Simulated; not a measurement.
## 2H-VSeTe monolayer in a perpendicular field

Aim: how the 2H-VSeTe monolayer screens a field along its normal, and what the field does to its bands. A positive field points along +c.

Main program and level: unnamed code; plane-wave DFT, PBE+U-D3(BJ), built-in PAW.

### 1. Set-up

The cell holds 3 atoms: 1 Te, 1 V and 1 Se. Its edges and angles: a = 3.465 Å, b = 3.465 Å, c = 38.182 Å, α = 90.0°, β = 90.0°, γ = 120.0°. Vacuum lies along c.

### 2. Relaxation

The starting cell is a guess, so the in-plane lattice and the atoms are relaxed first, with the slab cut off from its images along the normal.

input.yaml reads:

```yaml
crystal:
  lattice:
    - [3.465, 0.0, 0.0]
    - [-1.7325, 3.0007780241, 0.0]
    - [0.0, 0.0, 38.1820456046]
  atoms:
    - { symbol: Te, position: [0.3333333333, 0.6666666667, 0.4530925393] }
    - { symbol: V, position: [0.0, 0.0, 0.5035363063], spin: 1.0 }
    - { symbol: Se, position: [0.3333333333, 0.6666666667, 0.5469074607] }
  periodic: [true, true, false]
magnetization:
  spin_polarized: true
kpoints:
  mp_grid: { grid: [12, 12, 1] }
hamiltonian:
  xc: pbe
  dispersion: d3bj
  hubbard: { sites: [{ species: V, l: d, u_eff: 3.0 }] }
scf:
  occupations: { method: fermi_dirac, width: 0.05 }
  convergence: { dr2_threshold: 1.0e-09 }
relax:
  f_tol: 0.004
  max_steps: 90
  cell: {}
output:
  write_potential: true
  write_density: true
  volumetric_format: npy
```

The run is started by

```
> dft run input.yaml --threads 4 --pin off --max-ram 6144MiB --backend cpu --events-out ev --progress --plain --runs-dir out
```

Numbers of over 12 decimals in the logs are rounded to 6 here.

The log of the run:

```text
Warning: relax.cell: scf.convergence.dr2_threshold = 1e-9 eV is looser than the 1.62626339157e-10 eV advised for a relaxation that steers and ends on the stress (1e-10 eV for each atom of the cell: 3, times the square of relax.cell.stress_2d_tol = 0.05 N/m over 13.6 Å (the atoms' height at the walk's start and 5 Å past either face), 3.681e-2 GPa, over a crystal's default 0.05). What an SCF threshold leaves in a stress goes as its square root, and in the free energy as the threshold itself, and one threshold admits the most on a small cell: [figures from the program's tests cut] Set scf.convergence.dr2_threshold to 1.62626339157e-10 eV or tighter. [rest of the remark cut]
Te: projections on atomic orbitals take those of the free atom [Kr] 4d10 5s2 5p4, of charge +0.00 (hamiltonian.pseudopotentials.projection_atoms); the dataset's partial waves leave at most 7.8e-6 of an orbital's norm unspanned inside its sphere
V: projections on atomic orbitals take those of the free atom [Ne] 3s2 3p6 3d3 4s2, of charge +0.00 (hamiltonian.pseudopotentials.projection_atoms); the dataset's partial waves leave at most 5.8e-7 of an orbital's norm unspanned inside its sphere
Se: projections on atomic orbitals take those of the free atom [Ar] 3d10 4s2 4p4, of charge +0.00 (hamiltonian.pseudopotentials.projection_atoms); the dataset's partial waves leave at most 2.3e-6 of an orbital's norm unspanned inside its sphere
Engine: dft, x86_64-unknown-linux-gnu
Pseudopotentials: kind: paw
Pseudopotential: Te, paw, valence charge 16, recommended cutoff 420 eV (normal), Te.paw
Pseudopotential: V, paw, valence charge 13, recommended cutoff 420 eV (normal), V.paw
Pseudopotential: Se, paw, valence charge 16, recommended cutoff 420 eV (normal), Se.paw
Functional definition: PBE
  parameter kappa = 0.804
  parameter beta = 0.066725
  exchange = pbe_x(kappa = kappa, mu = beta*pi^2/3)
  correlation = pbe_c(beta = beta)
Crystal: 3 atoms, lattice volume = 397.005 Å³
Basis set: ecut = 420 eV, 7729 PW (Γ), exchange–correlation on 48×48×512 points (8 copies of the dense FFT grid, shifted against one another)
Bands: 28, of which v1, the nominal top of the filled ones, is band 23 counted from 1 (22 counted from 0)
Symmetry: 6 space group operations
Space group: P3m1 (ITA 156), of the structure as read, at distance tolerance 7.3e-5 Å
Magnetic group: BNS 156.49 (UNI 1279), of the structure as read, at distance tolerance 7.3e-5 Å
k-points: 19 of 144 (time reversal used)
Non-local potential: Te, projectors of the file, l = 0: 2, l = 1: 2, l = 2: 2, l = 3: 2
Non-local potential: V, projectors of the file, l = 0: 3, l = 1: 2, l = 2: 3, l = 3: 1
Non-local potential: Se, projectors of the file, l = 0: 2, l = 1: 2, l = 2: 3, l = 3: 1
PAW form: soft (Blöchl's): semilocal exchange-correlation on the pseudo side does not see the compensation charge
PAW one-centre angular grid: Te, 590 points (default); XC on 64 Gauss nodes
PAW one-centre angular grid: V, 590 points (default); XC on 64 Gauss nodes
PAW one-centre angular grid: Se, 590 points (default); XC on 64 Gauss nodes
Initial density: superposition of atomic densities (neutral atoms: chi_scale 0, normalization atom)
Starting moments: Σ|m| = 1 μB on 1 of 3 sites
Initial wavefunctions: pseudopotential atomic-orbital guess
Functional: x = pbe(κ = 0.804, μ = 0.219515), c = pbe(β = 0.066725)
SCF iter   1: F=—  HF=-15360.729640 eV  |F-HF|=—  |Δ(HF+E_count)|=         —  Δρ=9.67e-3 (↑6.06e-3 ↓9.67e-3)  dr2=2.47e0  dr2_m=6.78e-2  M=1.000 μB ∫|m|=1.589 μB  β_m=1.00  ethr=3.10e-3  ⟨swp⟩=16.6  Hψ=7544  notcnv=0
preconditioner: auto → none  [metal: Δε(μ)=0.093 eV  Ē_g=7.057 eV  σ=0.050 eV  W_gap=0.42  n_scr=22 (ndim 8)  ℏωp=7.7 eV  f_vac=0.794  D(μ)=0.92/eV (n_scr^D=6)  sad-step TF]
SCF iter   2: F=—  HF=-15360.740214 eV  |F-HF|=—  |Δ(HF+E_count)|=   1.06e-2  Δρ=7.93e-3 (↑7.93e-3 ↓4.81e-3)  dr2=2.30e0  dr2_m=6.39e-2  M=1.099 μB ∫|m|=2.035 μB  β_m=1.00  ethr=3.10e-3  ⟨swp⟩=3.0  Hψ=1914  notcnv=0  defer=20
SCF iter   3: F=—  HF=-15361.579820 eV  |F-HF|=—  |Δ(HF+E_count)|=   8.40e-1  Δρ=1.50e-2 (↑1.50e-2 ↓8.82e-3)  dr2=1.23e1  dr2_m=4.52e-2  M=1.002 μB ∫|m|=1.865 μB  β_m=0.30  ethr=3.10e-3  ⟨swp⟩=6.2  Hψ=3311  notcnv=0  defer=18
SCF iter   4: F=—  HF=-15360.767703 eV  |F-HF|=—  |Δ(HF+E_count)|=   8.12e-1  Δρ=6.22e-3 (↑4.07e-3 ↓6.22e-3)  dr2=1.77e0  dr2_m=1.02e-2  M=1.181 μB ∫|m|=2.151 μB  β_m=1.00  ethr=3.10e-3  ⟨swp⟩=4.5  Hψ=2161  notcnv=0  defer=20
SCF iter   5: F=—  HF=-15360.661151 eV  |F-HF|=—  |Δ(HF+E_count)|=   1.07e-1  Δρ=2.77e-3 (↑2.61e-3 ↓2.77e-3)  dr2=2.85e-2  dr2_m=2.07e-2  M=1.218 μB ∫|m|=2.386 μB  β_m=1.00  ethr=3.10e-3  ⟨swp⟩=2.9  Hψ=1955  notcnv=0  defer=19
SCF iter   6: F=—  HF=-15360.708248 eV  |F-HF|=—  |Δ(HF+E_count)|=   4.71e-2  Δρ=4.55e-3 (↑4.55e-3 ↓1.19e-3)  dr2=8.99e-2  dr2_m=2.74e-2  M=1.346 μB ∫|m|=2.626 μB  β_m=1.00  ethr=6.33e-5  ⟨swp⟩=3.8  Hψ=2515  notcnv=0  defer=19
SCF iter   7: F=—  HF=-15360.745917 eV  |F-HF|=—  |Δ(HF+E_count)|=   3.77e-2  Δρ=2.47e-3 (↑2.47e-3 ↓5.30e-4)  dr2=3.74e-2  dr2_m=5.75e-3  M=1.384 μB ∫|m|=2.749 μB  β_m=1.00  ethr=6.33e-5  ⟨swp⟩=2.7  Hψ=1535  notcnv=0  defer=19
SCF iter   8: F=—  HF=-15360.783586 eV  |F-HF|=—  |Δ(HF+E_count)|=   3.77e-2  Δρ=2.21e-3 (↑2.21e-3 ↓1.30e-3)  dr2=7.93e-2  dr2_m=1.06e-3  M=1.366 μB ∫|m|=2.747 μB  β_m=0.30  ethr=6.33e-5  ⟨swp⟩=3.4  Hψ=2428  notcnv=0  defer=19
Mixer restart at iter 8: flushing history
spin-set hold released at iteration 8 (site moments contracting): the magnetisation degrees of freedom join the quasi-Newton model from the next iteration; the mixer history was flushed
SCF iter   9: F=—  HF=-15360.862595 eV  |F-HF|=—  |Δ(HF+E_count)|=   7.90e-2  Δρ=9.22e-3 (↑9.22e-3 ↓1.60e-3)  dr2=1.03e0  dr2_m=6.50e-2  M=1.606 μB ∫|m|=3.045 μB  β_m=0.11  ethr=6.33e-5  ⟨swp⟩=4.1  Hψ=2607  notcnv=0  defer=20  recentre
SCF iter  10: F=—  HF=-15360.793240 eV  |F-HF|=—  |Δ(HF+E_count)|=   6.94e-2  Δρ=1.12e-3 (↑1.10e-3 ↓1.12e-3)  dr2=4.15e-2  dr2_m=2.57e-4  M=1.382 μB ∫|m|=2.796 μB  β_m=0.06  ethr=6.33e-5  ⟨swp⟩=4.0  Hψ=2709  notcnv=0  defer=21
SCF iter  11: F=—  HF=-15360.799931 eV  |F-HF|=—  |Δ(HF+E_count)|=   6.69e-3  Δρ=1.00e-3 (↑6.40e-4 ↓1.00e-3)  dr2=7.41e-3  dr2_m=2.03e-3  M=1.426 μB ∫|m|=2.850 μB  β_m=0.04  ethr=6.33e-5  ⟨swp⟩=2.1  Hψ=1443  notcnv=0  defer=21
SCF iter  12: F=—  HF=-15360.817940 eV  |F-HF|=—  |Δ(HF+E_count)|=   1.80e-2  Δρ=1.20e-3 (↑1.20e-3 ↓1.11e-3)  dr2=1.80e-3  dr2_m=4.54e-3  M=1.458 μB ∫|m|=2.908 μB  β_m=0.05  ethr=1.65e-5  ⟨swp⟩=2.6  Hψ=1464  notcnv=0  defer=21
[...]
Occupation matrices written to <dir>
--- The result so far, ahead of a search for a lower minimum behind the relaxation; the run's own can be another ---
--- Relaxed structure (15 steps of the walk, 14 accepted, 3 SCFs on fresh bases) ---
  F+E_penalty+E_count = -15361.01313735 eV   max|allowed force component| = 1.636e-3 eV/Å   (the final SCF, on the basis selected at the relaxed cell)
  cell:  # Å, volume = 399.3194 Å³
    - [3.573362, 0.161556, 0]
    - [-1.646769, 2.852288, 0]
    - [0, 0, 38.1820456046]
  atoms:
    - { symbol: Te, position: [0.341362, 0.670681, 0.452500] }
    - { symbol: V, position: [-0.011535, -0.00576763, 0.505399] }
    - { symbol: Se, position: [0.336840, 0.668420, 0.545637] }
--- Search for a lower minimum behind the relaxation: the rows below count on from the relaxation's ---
Stability of the state it starts from, as read at its close in the collinear treatment: not read negative (Ritz values of 1 − χ₀K, real part plus size of imaginary part, from 0.20 to 0.40, by its mixing steps under the symmetry group of the SCF that read it); its run was given moments
iter 1 solved again at ethr=1.21e-6 eV; its pass at ethr=3.10e-3 eV (dr2=5.45e-4 eV) is discarded
SCF iter   1: F=—  HF=-15361.013080 eV  |F-HF|=—  |Δ(HF+E_count)|=         —  Δρ=1.19e-6 (↑1.13e-6 ↓1.19e-6)  dr2=2.74e-8  dr2_m=9.74e-10  M=1.987 μB ∫|m|=2.966 μB  β_m=0.30  ethr=1.21e-6  ⟨swp⟩=5.7  Hψ=25520  notcnv=0
eigensolver tolerance schedule: the retry pair's looser diagonalisation over-reported the residual by 19923.05 of it (diagonalisation noise at an unbounded share of the residual, at the tolerance the schedule requests for it); recorded, not acted on — ethr = c·dr2/N_el stays at c = 1.0e-1
SCF iter   2: F=—  HF=-15361.013137 eV  |F-HF|=—  |Δ(HF+E_count)|=   5.76e-5  Δρ=6.40e-7 (↑6.36e-7 ↓6.40e-7)  dr2=3.63e-8  dr2_m=5.17e-11  M=1.987 μB ∫|m|=2.966 μB  β_m=0.30  ethr=6.08e-11  ⟨swp⟩=5.9  Hψ=8208  notcnv=0
SCF iter   3: F=—  HF=-15361.013137 eV  |F-HF|=—  |Δ(HF+E_count)|=   5.14e-9  Δρ=1.02e-6 (↑1.02e-6 ↓4.87e-7)  dr2=1.12e-8  dr2_m=4.05e-10  M=1.987 μB ∫|m|=2.966 μB  β_m=0.21  ethr=6.08e-11  ⟨swp⟩=2.3  Hψ=2979  notcnv=0
SCF iter   4: F=—  HF=-15361.013137 eV  |F-HF|=—  |Δ(HF+E_count)|=   1.13e-9  Δρ=4.89e-7 (↑4.89e-7 ↓3.31e-7)  dr2=4.67e-9  dr2_m=7.44e-11  M=1.987 μB ∫|m|=2.966 μB  β_m=0.26  ethr=2.50e-11  ⟨swp⟩=2.1  Hψ=2992  notcnv=0
SCF iter   5: F=—  HF=-15361.013137 eV  |F-HF|=—  |Δ(HF+E_count)|=  6.40e-10  Δρ=2.61e-7 (↑2.61e-7 ↓2.55e-7)  dr2=3.10e-9  dr2_m=1.88e-11  M=1.987 μB ∫|m|=2.966 μB  β_m=0.20  ethr=1.04e-11  ⟨swp⟩=2.0  Hψ=2957  notcnv=0
SCF iter   6: F=-15361.013137 eV  HF=-15361.013137 eV  |F-HF|=1.42e-10  |Δ(HF+E_count)|=  4.22e-10  Δρ=1.48e-7 (↑1.48e-7 ↓1.40e-7)  dr2=4.20e-10  dr2_m=9.80e-12  M=1.987 μB ∫|m|=2.966 μB  ethr=2.22e-12  ⟨swp⟩=2.2  Hψ=7585  notcnv=0
SCF 1 converged in 6 iterations: F = -15361.013137 eV  dr2 = 4.20e-10
iter 1 solved again at ethr=1.00e-12 eV; its pass at ethr=2.22e-6 eV (dr2=4.39e-10 eV) is discarded
SCF iter   1: F=—  HF=-15361.013137 eV  |F-HF|=—  |Δ(HF+E_count)|=         —  Δρ=1.48e-7 (↑1.48e-7 ↓1.40e-7)  dr2=4.36e-10  dr2_m=9.87e-12  M=1.987 μB ∫|m|=2.966 μB  ethr=1.00e-12  ⟨swp⟩=1.7  Hψ=30867  notcnv=0
SCF iter   2: F=—  HF=-15361.013137 eV  |F-HF|=—  |Δ(HF+E_count)|=   5.59e-8  Δρ=1.16e-5 (↑1.16e-5 ↓4.17e-6)  dr2=1.09e-6  dr2_m=1.28e-7  M=1.987 μB ∫|m|=2.966 μB  ethr=2.22e-6  ⟨swp⟩=1.0  Hψ=21630  notcnv=0
SCF iter   3: F=—  HF=-15361.013137 eV  |F-HF|=—  |Δ(HF+E_count)|=   5.30e-9  Δρ=3.45e-6 (↑3.45e-6 ↓2.05e-6)  dr2=4.78e-7  dr2_m=3.93e-9  M=1.987 μB ∫|m|=2.966 μB  ethr=3.40e-9  ⟨swp⟩=1.4  Hψ=9161  notcnv=0
SCF iter   4: F=—  HF=-15361.013137 eV  |F-HF|=—  |Δ(HF+E_count)|=   5.04e-8  Δρ=7.90e-7 (↑7.90e-7 ↓3.06e-7)  dr2=5.98e-9  dr2_m=4.51e-10  M=1.987 μB ∫|m|=2.966 μB  ethr=1.13e-9  ⟨swp⟩=1.0  Hψ=8941  notcnv=0
SCF iter   5: F=—  HF=-15361.013137 eV  |F-HF|=—  |Δ(HF+E_count)|=  2.40e-10  Δρ=1.16e-7 (↑1.16e-7 ↓6.24e-8)  dr2=3.94e-10  dr2_m=6.03e-12  M=1.987 μB ∫|m|=2.966 μB  ethr=2.22e-12  ⟨swp⟩=2.2  Hψ=10063  notcnv=0
SCF iter   6: F=-15361.013137 eV  HF=-15361.013137 eV  |F-HF|=1.75e-10  |Δ(HF+E_count)|=  3.64e-12  Δρ=2.19e-8 (↑2.19e-8 ↓1.80e-8)  dr2=2.25e-11  dr2_m=6.65e-13  M=1.987 μB ∫|m|=2.966 μB  ethr=1.00e-12  ⟨swp⟩=1.9  Hψ=12862  notcnv=0
a single-point calculation of the run's input, under the relaxation's own `scf.mixing.negative_modes` where the relaxation goes by `scf.lower_state_search: light` itself or types `scf.max_iter`, was made at the relaxed geometry, from the density of the relaxation's final state, in 12 SCF iterations in all. It converged +0.0 meV from the relaxation's final energy, with moments (-0.10, 2.04, -0.21 Bohr magnetons, atom by atom), which does not count as lower, and the relaxation's result stands. No further magnetic order was relaxed to its end, and one can end lower (see `relax.adjacent_minimum`).
SCF converged after 10 iterations
Magnetization: 1.9873 μB (23.4936 up, 21.5064 down)
Absolute magnetization: 2.9528 μB (∫|ρ↑−ρ↓|, with the PAW one-centre terms)
Spin contamination: 0.2533 ħ² per cell (⟨S²⟩ above its minimum at these occupations)
Per-site moments (μB) at R_I (Å): [(-0.097888, 1.170155), (2.040398, 1.035041), (-0.211458, 1.035041)]
Free energy (F): -15361.013137 eV
Harris-Foulkes:  -15361.013137 eV  (|F-HF|=2.00e-11)
Internal energy: -15361.003685 eV  (E = F + TS)
E sigma→0 (E₀):  -15361.008411 eV
Entropy (-TS):   -0.009452 eV (-3.151 meV/atom)
Fermi energy:    -5.461956 eV
--- Per-component energies (eV) ---
  E_band       = -1505.875419
  E_kinetic    = 633.436286
  E_local      = -140070.380400  (includes V_loc(G=0)·N_el)
  E_nonlocal   = -947.972775
  E_hartree    = 69804.026936
  E_xc         = -357.875181
  E_vxc        = -366.115309  (∫ρ·V_xc dr)
  E_hubbard    = 2.130190  (on-site DFT+U / exact-exchange correction)
  E_vhub       = -1.372818  (the Hubbard potential's part of the band-sum identity)
  E_paw        = -7688.434951  (= ΣΔE_a)
  E_vpaw       = -361.524347  (= ΣTr[D̂ρ^β])
  E_aug_tail   = -0.000535  (compensation charges beyond the density's cutoff)
  E_ewald      = 63265.052881
  E_disp       = -0.986136  (pairwise vdW)
  E_smearing   = -0.009452  (= −TS)
  E_closure    = 0.000000  (closes the sum)
  Σ components = -15361.013137   (vs F -15361.013137, Δ=0.00e0)
--- Forces (eV/Å), atoms counted from 1 ---
  atom   1  Te    -0.00072593    -0.00041912     0.00026258
  atom   2  V      0.00132145     0.00076294     0.00137454
  atom   3  Se    -0.00059569    -0.00034392    -0.00163614
  max |Σ_I F_I| component: 9.88e-7 eV/Å
--- 2D stress c σ (N/m, compression-positive) ---
       -0.009875       0.002564       0.000000
        0.002564      -0.012836       0.000000
        0.000000       0.000000      -0.000000
  P = ½ c Tr σ = -0.0114 N/m
--- Band table (eV; the first three rows and the last of 86) ---
  k-point 0 ↑: bands = [... 19 lower, -6.8403, -6.0964, -5.8649, -5.8462, -3.0252, -2.9128, -2.6268, -2.1231, ... 1 higher]
  k-point 1 ↑: bands = [... 19 lower, -6.8551, -6.2185, -5.9916, -5.7616, -3.2398, -3.1232, -2.9181, -2.6476, ... 1 higher]
  k-point 2 ↑: bands = [... 19 lower, -6.8889, -6.5778, -6.2018, -5.8071, -4.2689, -3.6643, -3.3854, -2.7591, ... 1 higher]
  k-point 42 ↓: bands = [... 19 lower, -6.5631, -5.7527, -4.4790, -3.8992, -2.0201, -1.3628, -1.3099, -0.9803, ... 1 higher]
  the weakly bound empty levels are not read free of the cell's end (hubbard_term)
--- Relaxed structure (15 steps of the walk, 14 accepted, 3 SCFs on fresh bases) ---
  F+E_penalty+E_count = -15361.01313735 eV   max|allowed force component| = 1.636e-3 eV/Å   (the final SCF, on the basis selected at the relaxed cell)
  cell:  # Å, volume = 399.3194 Å³
    - [3.573362, 0.161556, 0]
    - [-1.646769, 2.852288, 0]
    - [0, 0, 38.1820456046]
  atoms:
    - { symbol: Te, position: [0.341362, 0.670681, 0.452500] }
    - { symbol: V, position: [-0.011535, -0.00576763, 0.505399] }
    - { symbol: Se, position: [0.336840, 0.668420, 0.545637] }
```

Wall time 8.6 min (4 threads of AMD EPYC 9R45, shared host); peak memory 3.5 GiB; 33 min of CPU time.

Relaxation path:

```csv
step,energy less that of the first step (eV),largest force component (eV/Å),volume (Å³)
1,0.0000,1.1407,397.01
2,-0.0523,0.7223,405.82
3,-0.0807,0.1060,401.47
4,-0.0822,0.0178,400.45
5,-0.0822,0.0008,400.41
6*,-0.0824,0.0008,400.41
7,-0.1153,0.2005,400.41
8,-0.1269,0.0551,399.83
9,-0.1334,0.0600,399.89
10,-0.1328,0.3150,398.10
11,-0.1434,0.0596,399.33
12,-0.1453,0.0314,400.54
13,-0.1465,0.0446,400.08
14,-0.1469,0.0271,399.51
15,-0.1469,0.0038,399.32
16*,-0.1470,0.0041,399.32
17,-0.1470,0.0016,399.32
18*,-0.1470,0.0016,399.32
18*,-0.1470,0.0016,399.32
```

Relaxation steps marked * repeat the geometry before them on a plane-wave basis chosen anew for their cell, so energy and pressure can jump there. Relaxation step 10 was tried and not accepted.

```csv
cell as run,before,after,change
a (Å),3.465,3.577,+3.2 %
b (Å),3.465,3.294,-4.9 %
γ (°),120.00,117.41,-2.2 %
```

The atoms that moved most (Å, along periodic axes as changes of fractional coordinates times the final cell, across vacuum about the mean position):

```csv
atom,dx,dy,dz,length
V2,-0.032,-0.018,0.071,0.080
Se3,0.010,0.006,-0.049,0.050
Te1,0.022,0.013,-0.023,0.034
```

The relaxed structure:

```cif
data_structure
_symmetry_space_group_name_H-M 'P 1'
_symmetry_Int_Tables_number 1
_cell_length_a 3.5770
_cell_length_b 3.2935
_cell_length_c 38.1820
_cell_angle_alpha 90.000
_cell_angle_beta 90.000
_cell_angle_gamma 117.411
_cell_volume 399.32
loop_
_atom_site_label
_atom_site_type_symbol
_atom_site_fract_x
_atom_site_fract_y
_atom_site_fract_z
_atom_site_occupancy
Te1 Te 0.34136 0.67068 0.45250 1
V2 V 0.98846 0.99423 0.50540 1
Se3 Se 0.33684 0.66842 0.54564 1
```

Numbers from this step:

```
energy at zero smearing : -15361.0084 eV
total moment            : 1.987 μB
site moments            : -0.09789, 2.040, -0.2115 μB
```

Site moment by atom:

```csv
atom,site moment (μB)
Te1,-0.10
V2,2.04
Se3,-0.21
```

The lattice constant a goes from 3.465 to 3.577 Å.

(Continued in part 2 of 4.)

[Logs are printed without paths, hosts, clocks, repeated set-up lines and the standing remarks that a program may print on its own settings, such as how far it seeks lower states.]

[Hosts, paths, dates, database ids (printed as entryN), source tags and the programs' standing remarks are cut or masked in the printed files.]

[Maps of the electrostatic potential energy from the program leave out the sawtooth potential of an applied field or a dipole correction, so their vacuum need not be flat; planar profiles and work functions include it.]
